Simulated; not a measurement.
# Simulated STM of Rh(110)-(1x2) missing row, part 2 of 3

Wanted: filled- and empty-state images of Rh(110)-(1x2) missing row.

Plane-wave DFT, PBE, built-in PAW (the session's first sound run).

So far, work function, upper face (eV): step 2 (relaxation) 4.79.

## 3. Band densities for the images

This step: plane-wave DFT, PBE, built-in PAW; Tersoff-Hamann images.

In the Tersoff-Hamann model the current follows the density of the states between the Fermi level and the bias, at the tip's place. That density is a faint tail, so the mesh is dense, empty bands are added and converged tightly, and narrow windows give the spectrum.

input.yaml reads:

```yaml
crystal:
  lattice:
    - [7.6, 0.0, 0.0]
    - [0.0, 2.6870057685, 0.0]
    - [0.0, 0.0, 22.374011537]
  atoms:
    - { symbol: Rh, position: [0.0, 0.0, 0.3799050513] }
    - { symbol: Rh, position: [0.5, 0.0, 0.3799050513] }
    - { symbol: Rh, position: [0.25, 0.5, 0.4399525256] }
    - { symbol: Rh, position: [0.75, 0.5, 0.4399525256] }
    - { symbol: Rh, position: [0.0, 0.0, 0.4980844145] }
    - { symbol: Rh, position: [0.5, 0.0, 0.5005636318] }
    - { symbol: Rh, position: [0.2523795998, 0.5, 0.5603307483] }
    - { symbol: Rh, position: [0.7476204002, 0.5, 0.5603307483] }
    - { symbol: Rh, position: [0.0, 0.0, 0.6140192087] }
kpoints:
  mp_grid: { grid: [8, 22, 1] }
hamiltonian:
  xc: pbe
scf:
  occupations: { method: fermi_dirac, width: 0.05 }
  convergence: { dr2_threshold: 1.0e-09 }
  n_extra_bands: 20
efield:
  axis: 3
  dipole_correction: true
  ramp_position: 0.97
  ramp_width: 0.06
output:
  band_densities:
    - { e_range: [-0.05, 0] }
    - { e_range: [-0.4, 0] }
    - { e_range: [-1.2, 0] }
    - { e_range: [0, 0.05] }
    - { e_range: [0, 0.4] }
    - { e_range: [0, 1.2] }
    - { e_range: [-2.0, -1.8] }
    - { e_range: [-1.8, -1.6] }
    - { e_range: [-1.6, -1.4] }
    - { e_range: [-1.4, -1.2] }
    - { e_range: [-1.2, -1.0] }
    - { e_range: [-1.0, -0.8] }
    - { e_range: [-0.8, -0.6] }
    - { e_range: [-0.6, -0.4] }
    - { e_range: [-0.4, -0.2] }
    - { e_range: [-0.2, 0.0] }
    - { e_range: [0.0, 0.2] }
    - { e_range: [0.2, 0.4] }
    - { e_range: [0.4, 0.6] }
    - { e_range: [0.6, 0.8] }
    - { e_range: [0.8, 1.0] }
    - { e_range: [1.0, 1.2] }
    - { e_range: [1.2, 1.4] }
    - { e_range: [1.4, 1.6] }
    - { e_range: [1.6, 1.8] }
    - { e_range: [1.8, 2.0] }
  band_residual_tolerance: 0.0001
  dos: { projected: true, e_range: [-5, 4] }
  write_potential: true
  write_density: true
  volumetric_format: npy
```

Command:

```sh
dft run input.yaml --threads 4 --pin off --max-ram 6144MiB --backend cpu --events-out ev --progress --plain --runs-dir out
```

Numbers of over 12 decimals in the logs are rounded to 6 here.

Log:

```text
[...]
Crystal: 9 atoms, lattice volume = 456.905 Å³
Basis set: ecut = 420 eV, 9003 PW (Γ)
Bands: 97, of which v1, the nominal top of the filled ones, is band 77 counted from 1 (76 counted from 0)
Symmetry: 4 space group operations
[...]
k-points: 60 of 176
[...]
SCF iter   1: F=—  HF=-57619.645253 eV  |F-HF|=—  |Δ(HF+E_count)|=         —  Δρ=9.59e-3  dr2=1.39e0  ethr=1.77e-3  p=-0.035 e·Å  D=-1.39e-2 V/Å  ΔV_dip=0.31 eV  dr2_dipole=2.72e-1  V_vac-E_F(+/−)=4.71/4.40 eV  ⟨swp⟩=8.9  Hψ=26870  notcnv=0  defer=163
[...]
SCF iter  12: F=-57619.619413 eV  HF=-57619.619413 eV  |F-HF|=8.66e-10  |Δ(HF+E_count)|=   8.04e-9  Δρ=1.55e-7  dr2=2.29e-10  ethr=1.00e-12  p=-0.025 e·Å  D=-9.93e-3 V/Å  ΔV_dip=0.22 eV  dr2_dipole=1.89e-11  V_vac-E_F(+/−)=4.80/4.57 eV  ⟨swp⟩=22.9  Hψ=22042  notcnv=0
SCF 1 converged in 12 iterations: F = -57619.619413 eV  dr2 = 2.29e-10
[...]
NSCF: frozen V_eff on 9 k-points
efield: sawtooth ramp at fractional position 0.9700 (kept from the solve that this one continues, or follows in the run), width 0.0600; the density the first Hamiltonian is built on has a dipole p = -0.025 e·Å; the dipole correction subtracts the counter field D = -9.93e-3 V/Å, which shifts the + side's vacuum level by +0.22 eV against the − side's; the planar-averaged density in the ramp window peaks in size at 4.5e-6 e/Å³
[...]
SCF converged after 12 iterations
Free energy (F): -57619.619413 eV
[...]
Internal energy: -57619.467011 eV  (E = F + TS)
E sigma→0 (E₀):  -57619.543212 eV
Entropy (-TS):   -0.152402 eV (-16.934 meV/atom)
Fermi energy:    2.625337 eV
Dipole field:    D = -0.009922 V/Å  (p = -0.025054 e·Å, saw-weighted, corrected)
Work function:   Φ+ = 4.7960 eV   Φ− = 4.5740 eV
[...]
--- Band table (eV; the first three rows and the last of 60) ---
  k-point 0: bands = [... 73 lower, 2.1353, 2.4101, 2.4658, 2.6519, 2.6532, 2.7313, 2.8152, 3.0124, ... 16 higher]
  k-point 1: bands = [... 73 lower, 2.2447, 2.4382, 2.4558, 2.5063, 2.5964, 2.7597, 2.8172, 2.9128, ... 16 higher]
  k-point 2: bands = [... 73 lower, 2.2182, 2.2414, 2.3748, 2.4135, 2.4221, 2.6611, 2.7476, 2.8228, ... 16 higher]
  k-point 59: bands = [... 73 lower, 2.6489, 2.7584, 2.8292, 3.2410, 3.3426, 3.3875, 3.4634, 3.5359, ... 16 higher]
--- Band densities, each state counted as filled ---
  window                                       electrons  max residual (eV)  cut levels
  e_range: [-0.05, 0]                           0.909091             4.3e-6           0
  e_range: [-0.4, 0]                            7.545455             4.3e-6           0
  e_range: [-1.2, 0]                           19.431818             4.3e-6           0
  e_range: [0, 0.05]                            0.829545             1.1e-5           0
  e_range: [0, 0.4]                             6.772727             3.8e-5           0
  e_range: [0, 1.2]                            14.875000             4.9e-5           0
  e_range: [-2, -1.8]                           2.943182             3.0e-6           0
  e_range: [-1.8, -1.6]                         2.511364             2.7e-6           0
  e_range: [-1.6, -1.4]                         3.011364             2.6e-6           0
  e_range: [-1.4, -1.2]                         3.227273             2.7e-6           0
  e_range: [-1.2, -1]                           2.613636             2.9e-6           0
  e_range: [-1, -0.8]                           3.227273             2.8e-6           0
  e_range: [-0.8, -0.6]                         3.125000             2.6e-6           0
  e_range: [-0.6, -0.4]                         2.920455             2.9e-6           0
  e_range: [-0.4, -0.2]                         3.534091             2.8e-6           0
  e_range: [-0.2, 0]                            4.011364             4.3e-6           0
  e_range: [0, 0.2]                             4.022727             3.3e-5           0
  e_range: [0.2, 0.4]                           2.750000             3.8e-5           0
  e_range: [0.4, 0.6]                           3.056818             4.8e-5           0
  e_range: [0.6, 0.8]                           3.306818             4.9e-5           0
  e_range: [0.8, 1]                             1.250000             3.3e-5           0
  e_range: [1, 1.2]                             0.488636             3.6e-5           0
  e_range: [1.2, 1.4]                           0.636364             3.1e-5           0
  e_range: [1.4, 1.6]                           0.477273             3.4e-5           0
  e_range: [1.6, 1.8]                           0.363636             3.1e-5           0
  e_range: [1.8, 2]                             0.602273             3.4e-5           0
```

Wall time 2.6 min (4 threads of Arm Neoverse V1, shared host); peak memory 2.9 GiB; 10 min of CPU time.

The column dr2 measures how far the density is from self-consistency, as an energy; F and HF (Harris–Foulkes) agree once it is small.

Numbers from this step:

```yaml
energy_at_zero_smearing: -57619.5432 eV
work_function_upper_face: 4.796 eV
work_function_lower_face: 4.574 eV
dipole_along_the_normal: -0.02505 e·Å
decay_constant_at_minus_0p05_v: 1.205 Å⁻¹
decay_constant_at_minus_0p4_v: 1.208 Å⁻¹
decay_constant_at_minus_1p2_v: 1.250 Å⁻¹
decay_constant_at_plus_0p05_v: 1.201 Å⁻¹
decay_constant_at_plus_0p4_v: 1.208 Å⁻¹
decay_constant_at_plus_1p2_v: 1.067 Å⁻¹
step_between_the_vacuum_levels: 0.2220 eV
```

Tip height over the top atom over a1 and a2. Constant current at the density 1.714e-06 e/Å^3, sample bias +0.05 V.

Ten even steps from '0' (2.40 Å) to '9' (3.86 Å):
```
999988765421000012456788999
999988765421000012456788999
999988765421000012456788999
999988765421100112456788999
999988765432100123456788999
999988765432111123456788999
999988765432111123456788999
999988765432111123456788999
999988765432111123456788999
999988765432111123456788999
999988765432111123456788999
999988765432111123456788999
999988765432100123456788999
999988765421100112456788999
999988765421000012456788999
999988765421000012456788999
999988765421000012456788999
999988765421000012456788999
```
Columns: a1 from 0 to 0.963; rows upwards: a2 from 0 to 0.944.

Tip height over the top atom over a1 and a2. Constant current at the density 1.378e-04 e/Å^3, sample bias +1.2 V.

Values in Å, 12 rows by 16 columns, each cell a mean:
```
3.88 3.83 3.73 3.56 3.32 3.03 2.69 2.44 2.37 2.52 2.83 3.14 3.42 3.64 3.78 3.86
3.87 3.83 3.73 3.55 3.31 3.02 2.69 2.44 2.37 2.52 2.83 3.14 3.42 3.64 3.78 3.85
3.87 3.82 3.72 3.54 3.31 3.02 2.69 2.44 2.38 2.53 2.83 3.14 3.41 3.63 3.77 3.85
3.86 3.82 3.72 3.54 3.30 3.02 2.69 2.45 2.38 2.53 2.83 3.13 3.41 3.63 3.76 3.84
3.86 3.81 3.71 3.53 3.30 3.01 2.69 2.45 2.39 2.53 2.82 3.13 3.40 3.62 3.76 3.84
3.85 3.81 3.71 3.53 3.29 3.01 2.69 2.45 2.39 2.53 2.82 3.12 3.40 3.62 3.76 3.84
3.86 3.81 3.71 3.53 3.30 3.01 2.69 2.45 2.39 2.53 2.82 3.13 3.40 3.62 3.76 3.84
3.86 3.82 3.72 3.54 3.30 3.01 2.69 2.45 2.39 2.53 2.82 3.13 3.40 3.62 3.76 3.84
3.87 3.82 3.72 3.54 3.31 3.02 2.69 2.44 2.38 2.53 2.83 3.13 3.41 3.63 3.77 3.85
3.87 3.83 3.73 3.55 3.31 3.02 2.69 2.44 2.37 2.52 2.83 3.14 3.42 3.64 3.77 3.85
3.88 3.83 3.73 3.55 3.32 3.03 2.69 2.44 2.37 2.52 2.83 3.14 3.42 3.64 3.78 3.86
3.88 3.83 3.74 3.56 3.32 3.03 2.69 2.43 2.37 2.52 2.83 3.15 3.42 3.64 3.78 3.86
```
Columns: a1 from 0 to 0.963; rows upwards: a2 from 0 to 0.944.

Tip height over the top atom over a1 and a2. Constant current at the density 1.750e-06 e/Å^3, sample bias -0.05 V.

Ten even steps from '0' (2.26 Å) to '9' (3.84 Å):
```
999998776432000023467789999
999998776432000023467789999
999998776432100123467789999
999998765432100123456789999
999998765432100123456789999
999998765432100123456789999
999988765432100123456788999
999988765432111123456788999
999988765432111123456788999
999988765432111123456788999
999988765432100123456788999
999998765432100123456789999
999998765432100123456789999
999998765432100123456789999
999998776432100123467789999
999998776432000023467789999
999998776432000023467789999
999998776432000023467789999
```
Columns: a1 from 0 to 0.963; rows upwards: a2 from 0 to 0.944.

Tip height over the top atom over a1 and a2. Constant current at the density 5.125e-05 e/Å^3, sample bias -1.2 V.

Values in Å, 12 rows by 16 columns, each cell a mean:
```
3.82 3.78 3.69 3.54 3.35 3.13 2.87 2.68 2.63 2.75 2.98 3.22 3.43 3.62 3.73 3.80
3.82 3.78 3.69 3.54 3.35 3.13 2.87 2.68 2.63 2.75 2.98 3.21 3.43 3.61 3.73 3.80
3.81 3.78 3.69 3.54 3.35 3.12 2.88 2.68 2.63 2.75 2.98 3.21 3.43 3.61 3.73 3.80
3.81 3.77 3.69 3.54 3.34 3.12 2.88 2.69 2.64 2.75 2.98 3.21 3.43 3.61 3.73 3.80
3.81 3.77 3.68 3.53 3.34 3.12 2.88 2.69 2.64 2.75 2.98 3.21 3.42 3.61 3.72 3.79
3.81 3.77 3.68 3.53 3.34 3.12 2.88 2.69 2.64 2.76 2.98 3.21 3.42 3.61 3.72 3.79
3.81 3.77 3.68 3.53 3.34 3.12 2.88 2.69 2.64 2.75 2.98 3.21 3.42 3.61 3.72 3.79
3.81 3.77 3.69 3.53 3.34 3.12 2.88 2.69 2.64 2.75 2.98 3.21 3.43 3.61 3.72 3.79
3.81 3.78 3.69 3.54 3.35 3.12 2.88 2.69 2.63 2.75 2.98 3.21 3.43 3.61 3.73 3.80
3.82 3.78 3.69 3.54 3.35 3.12 2.87 2.68 2.63 2.75 2.98 3.21 3.43 3.61 3.73 3.80
3.82 3.78 3.69 3.54 3.35 3.13 2.87 2.68 2.63 2.75 2.98 3.22 3.43 3.62 3.73 3.80
3.82 3.78 3.70 3.54 3.35 3.13 2.87 2.68 2.63 2.75 2.98 3.22 3.43 3.62 3.73 3.80
```
Columns: a1 from 0 to 0.963; rows upwards: a2 from 0 to 0.944.

Density over a1 and a2. Constant height 3.5 Å over the top atom, sample bias -1.2 V.

Values in units of 1e-4 e/Å³, 12 rows by 16 columns, each cell a mean:
```
1.2 1.1 0.8 0.6 0.4 0.2 0.1 0.1 0.1 0.1 0.2 0.3 0.4 0.7 0.9 1.1
1.2 1.1 0.8 0.6 0.4 0.2 0.1 0.1 0.1 0.1 0.2 0.3 0.4 0.7 0.9 1.1
1.2 1.0 0.8 0.6 0.4 0.2 0.1 0.1 0.1 0.1 0.2 0.3 0.4 0.7 0.9 1.1
1.2 1.0 0.8 0.6 0.4 0.2 0.1 0.1 0.1 0.1 0.2 0.3 0.4 0.7 0.9 1.1
1.1 1.0 0.8 0.6 0.4 0.2 0.1 0.1 0.1 0.1 0.2 0.3 0.4 0.7 0.9 1.1
1.1 1.0 0.8 0.6 0.4 0.2 0.1 0.1 0.1 0.1 0.2 0.3 0.4 0.7 0.9 1.1
1.1 1.0 0.8 0.6 0.4 0.2 0.1 0.1 0.1 0.1 0.2 0.3 0.4 0.7 0.9 1.1
1.1 1.0 0.8 0.6 0.4 0.2 0.1 0.1 0.1 0.1 0.2 0.3 0.4 0.7 0.9 1.1
1.2 1.0 0.8 0.6 0.4 0.2 0.1 0.1 0.1 0.1 0.2 0.3 0.4 0.7 0.9 1.1
1.2 1.1 0.8 0.6 0.4 0.2 0.1 0.1 0.1 0.1 0.2 0.3 0.4 0.7 0.9 1.1
1.2 1.1 0.8 0.6 0.4 0.2 0.1 0.1 0.1 0.1 0.2 0.3 0.4 0.7 0.9 1.1
1.2 1.1 0.8 0.6 0.4 0.2 0.1 0.1 0.1 0.1 0.2 0.3 0.4 0.7 0.9 1.1
```
Columns: a1 from 0 to 0.963; rows upwards: a2 from 0 to 0.944.

The local density of states 4 A over the top atom by energy, zero at the Fermi level; values in e/(Å³ eV):

```tsv
energy (eV)	mean over the cell	over Rh (atom 9)
-1.90	2.6e-6	4.5e-6
-1.70	2.9e-6	5.4e-6
-1.50	8.2e-6	1.9e-5
-1.30	5.0e-6	1.1e-5
-1.10	4.3e-6	8.4e-6
-0.90	9.1e-6	2.0e-5
-0.70	6.7e-6	1.2e-5
-0.50	1.8e-5	4.2e-5
-0.30	2.4e-5	5.6e-5
-0.10	1.2e-5	2.3e-5
-0.03	1.0e-5	2.4e-5
0.03	1.0e-5	2.4e-5
0.10	1.4e-5	3.4e-5
0.30	8.4e-6	2.2e-5
0.50	3.6e-5	8.8e-5
0.70	8.5e-5	1.9e-4
0.90	6.5e-5	1.4e-4
1.10	3.0e-5	5.4e-5
1.30	5.9e-5	1.1e-4
1.50	2.7e-5	4.8e-5
1.70	3.2e-5	5.9e-5
1.90	4.5e-5	8.0e-5
```

States from 0 to 0.05 eV. Planar mean of the window's density against height over the top atom:

```tsv
height over the top atom (Å)	planar mean of the window's density (e/Å³)
1.50	2.1e-4
1.75	1.1e-4
2.00	6.2e-5
2.25	3.4e-5
2.50	1.9e-5
2.75	1.0e-5
3.00	5.6e-6
3.25	3.1e-6
3.50	1.7e-6
3.75	9.4e-7
4.00	5.2e-7
4.25	2.8e-7
4.50	1.5e-7
4.75	8.5e-8
5.00	4.6e-8
5.25	2.5e-8
5.50	1.4e-8
5.75	7.7e-9
6.00	4.2e-9
6.25	2.3e-9
6.50	1.3e-9
6.75	7.0e-10
7.00	3.8e-10
```

Projected DOS per atom over height of the atomic layer and energy from the Fermi level. Layers: Rh2 Rh2 Rh2 Rh2 Rh from below.

Values in states/eV, 22 rows by 5 columns, each cell a mean:
```
0.17 0.17 0.16 0.16 0.17
0.25 0.25 0.23 0.20 0.24
0.27 0.28 0.20 0.25 0.28
0.25 0.25 0.21 0.25 0.25
0.25 0.22 0.21 0.25 0.23
0.27 0.22 0.22 0.24 0.26
0.30 0.24 0.26 0.25 0.30
0.71 0.74 0.82 0.82 1.00
1.74 1.76 1.80 1.44 1.61
2.40 1.94 1.75 2.35 2.02
2.41 1.68 1.21 2.22 2.14
2.16 1.30 1.30 1.94 1.91
2.14 1.30 1.19 1.53 2.09
2.25 1.11 1.22 1.28 2.29
1.96 1.18 1.46 1.71 1.93
2.30 1.83 1.95 2.38 2.37
1.88 1.69 1.67 1.84 1.53
1.45 1.56 1.29 1.32 1.52
1.60 1.91 1.15 1.46 1.60
0.89 1.56 1.23 1.22 1.13
0.85 1.62 1.62 1.42 1.19
0.51 1.46 2.22 1.28 0.94
```
Columns: height of the atomic layer (Å) from 8.5 to 13.7 (not evenly spaced); rows upwards: energy from the Fermi level (eV) from -4.97 to 3.92.

Band density in the ca plane at fractional y = 0.000, with atoms of Rh within 0.2 Å of it.

Ten steps, logarithmic in the rise over the least value, from '0' (0.000 Å⁻³) to '9' (0.084 Å⁻³), each cell a mean:
```
00000000000012588852136775214899852100000000
00000000000013566641025664113677742100000000
00000000000002343310012332101234431000000000
00000000000001111111110111111011211000000000
00000000000000110012210001222111100000000000
00000000000001111012210001111100000000000000
00000000000012333211111221111000000000000000
00000000000123565541013553210000000000000000
00000000000124798973135775321000000000000000
00000000000124799973148887531000000000000000
00000000000124799973146776421000000000000000
00000000000124677752024664210000000000000000
00000000000013444321112332110000000000000000
00000000000011221111111111111100000000000000
00000000000000110012210001122110000000000000
00000000000000110012210001121111110000000000
00000000000001222111111221110122321000000000
00000000000012455531013553102555542100000000
00000000000013577852026775214888852100000000
00000000000002479851135764214799742100000000
```
Columns run along c (16.0 Å, from fractional 0.12 to 0.84 of the cell), rows up along a (7.6 Å). Atoms in or near the plane, at fractional coordinates: Rh at (0.38, 0.00), Rh at (0.38, 0.50), Rh at (0.50, 0.00), Rh at (0.50, 0.50), Rh at (0.61, 0.00).

Band density in the ca plane at fractional y = 0.000, with atoms of Rh within 0.2 Å of it.

Values in Å⁻³, 11 rows by 16 columns, each cell a mean:
```
0.00 0.00 0.00 0.00 0.01 0.26 0.28 0.01 0.16 0.04 0.12 0.28 0.03 0.00 0.00 0.00
0.00 0.00 0.00 0.00 0.01 0.04 0.02 0.01 0.02 0.01 0.01 0.04 0.01 0.00 0.00 0.00
0.00 0.00 0.00 0.00 0.00 0.01 0.01 0.01 0.00 0.01 0.01 0.01 0.00 0.00 0.00 0.00
0.00 0.00 0.00 0.00 0.01 0.02 0.01 0.01 0.01 0.01 0.01 0.00 0.00 0.00 0.00 0.00
0.00 0.00 0.00 0.00 0.02 0.22 0.22 0.01 0.14 0.04 0.01 0.00 0.00 0.00 0.00 0.00
0.00 0.00 0.00 0.00 0.02 0.37 0.42 0.03 0.27 0.11 0.01 0.00 0.00 0.00 0.00 0.00
0.00 0.00 0.00 0.00 0.01 0.13 0.12 0.01 0.09 0.02 0.01 0.00 0.00 0.00 0.00 0.00
0.00 0.00 0.00 0.00 0.00 0.01 0.01 0.01 0.01 0.01 0.01 0.00 0.00 0.00 0.00 0.00
0.00 0.00 0.00 0.00 0.00 0.01 0.01 0.01 0.00 0.01 0.01 0.01 0.00 0.00 0.00 0.00
0.00 0.00 0.00 0.00 0.01 0.08 0.06 0.01 0.05 0.01 0.03 0.09 0.02 0.00 0.00 0.00
0.00 0.00 0.00 0.00 0.01 0.29 0.33 0.02 0.20 0.04 0.14 0.34 0.03 0.00 0.00 0.00
```
Columns run along c (16.0 Å, from fractional 0.12 to 0.84 of the cell), rows up along a (7.6 Å). Atoms in or near the plane, at fractional coordinates: Rh at (0.38, 0.00), Rh at (0.38, 0.50), Rh at (0.50, 0.00), Rh at (0.50, 0.50), Rh at (0.61, 0.00).

Band density in the ca plane at fractional y = 0.000, with atoms of Rh within 0.2 Å of it.

Ten steps, logarithmic in the rise over the least value, from '0' (0.0 Å⁻³) to '9' (1.7 Å⁻³), each cell a mean:
```
00000000000124789973136875225898753100000000
00000000000023577752125664213677642100000000
00000000000012344421113332111344321000000000
00000000000001222111111111111122211000000000
00000000000001111111221001222111110000000000
00000000000001111111221111222211100000000000
00000000000011233211112322122211000000000000
00000000000013466531024553211110000000000000
00000000000124689863135775321100000000000000
00000000000124799974147886421000000000000000
00000000000124789973136886421100000000000000
00000000000013578752024774221110000000000000
00000000000012345421113442111111000000000000
00000000000001222111121111122211000000000000
00000000000001111111221001222211100000000000
00000000000001111111221001221111110000000000
00000000000012233211112221111223321000000000
00000000000013466641024553112456532100000000
00000000000124688863136775224788753100000000
00000000000124799974235874235899753100000000
```
Columns run along c (16.0 Å, from fractional 0.12 to 0.84 of the cell), rows up along a (7.6 Å). Atoms in or near the plane, at fractional coordinates: Rh at (0.38, 0.00), Rh at (0.38, 0.50), Rh at (0.50, 0.00), Rh at (0.50, 0.50), Rh at (0.61, 0.00).

By hand: a state at energy E under a flat barrier decays with κ = 0.512 √(barrier in eV) Å⁻¹. For the window at +0.05 V the mean barrier is 4.80 − (+0.03) = 4.77 eV, so κ = 1.12 Å⁻¹ for states at the zone centre; the fit gives 1.20 Å⁻¹. It is larger, as for states with momentum along the surface, which decay faster.

Over the biases and setpoints the corrugation runs from 1.2 to 1.6 Å.

(Continued in part 3 of 3.)

[Logs are printed without paths, hosts, clocks, repeated set-up lines and the standing remarks that a program may print on its own settings, such as how far it seeks lower states.]

[Hosts, paths, dates, database ids (printed as entryN), source tags and the programs' standing remarks are cut or masked in the printed files.]
